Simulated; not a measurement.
```cif
data_zncl2
_symmetry_space_group_name_H-M 'P 1'
_symmetry_Int_Tables_number 1
_cell_length_a 3.4736
_cell_length_b 3.4736
_cell_length_c 46.6643
_cell_angle_alpha 90.000
_cell_angle_beta 90.000
_cell_angle_gamma 120.000
_cell_volume 487.62
loop_
_atom_site_label
_atom_site_type_symbol
_atom_site_fract_x
_atom_site_fract_y
_atom_site_fract_z
_atom_site_occupancy
Cl1 Cl 0.66667 0.33333 0.41038 1
Zn2 Zn 0.00000 0.00000 0.43924 1
Cl3 Cl 0.33333 0.66667 0.46812 1
Cl4 Cl 0.66667 0.33333 0.53188 1
Zn5 Zn 0.00000 0.00000 0.56076 1
Cl6 Cl 0.33333 0.66667 0.58962 1
_calc_subject 'The 1T-ZnCl2 bilayer (AA) under a gate'
_calc_method 'plane-wave DFT, LDA, built-in PAW (and 2 further levels or steps)'
_calc_program 'unnamed code'
_calc_settings_of_one_run 'cutoff 420 eV, 42×42×1 k-mesh, Fermi-Dirac occupations, smearing width 0.05 eV, 2 layers, stack 1T-ZnCl2 bilayer (AA), gates one, above, added electrons 0, PAW set soft 2, distance from the layer to a gate 4.5 Å'
_calc_cost '10 runs, 35 min in all on 4 threads of Arm Neoverse N1, shared host (the runs of this entry)'
_calc_notes 'The program’s warnings: xc potential rough in thin density.'
_calc_gap_with_uncharged_gates '4.45 eV'
_calc_gate_voltage_at_10x1e13_holes_per_cm2 '-9.12 V'
_calc_gate_voltage_at_10x1e13_electrons_per_cm2 '+8.85 V'
_calc_total_capacitance_near_6p5x1e13_holes_per_cm2 '2.31 µF/cm²'
```

[Logs are printed without paths, hosts, clocks, repeated set-up lines and the standing remarks that a program may print on its own settings, such as how far it seeks lower states.]

[Hosts, paths, dates, database ids (printed as entryN), source tags and the programs' standing remarks are cut or masked in the printed files.]

[Maps of the electrostatic potential energy from the program leave out the sawtooth potential of an applied field or a dipole correction, so their vacuum need not be flat; planar profiles and work functions include it.]
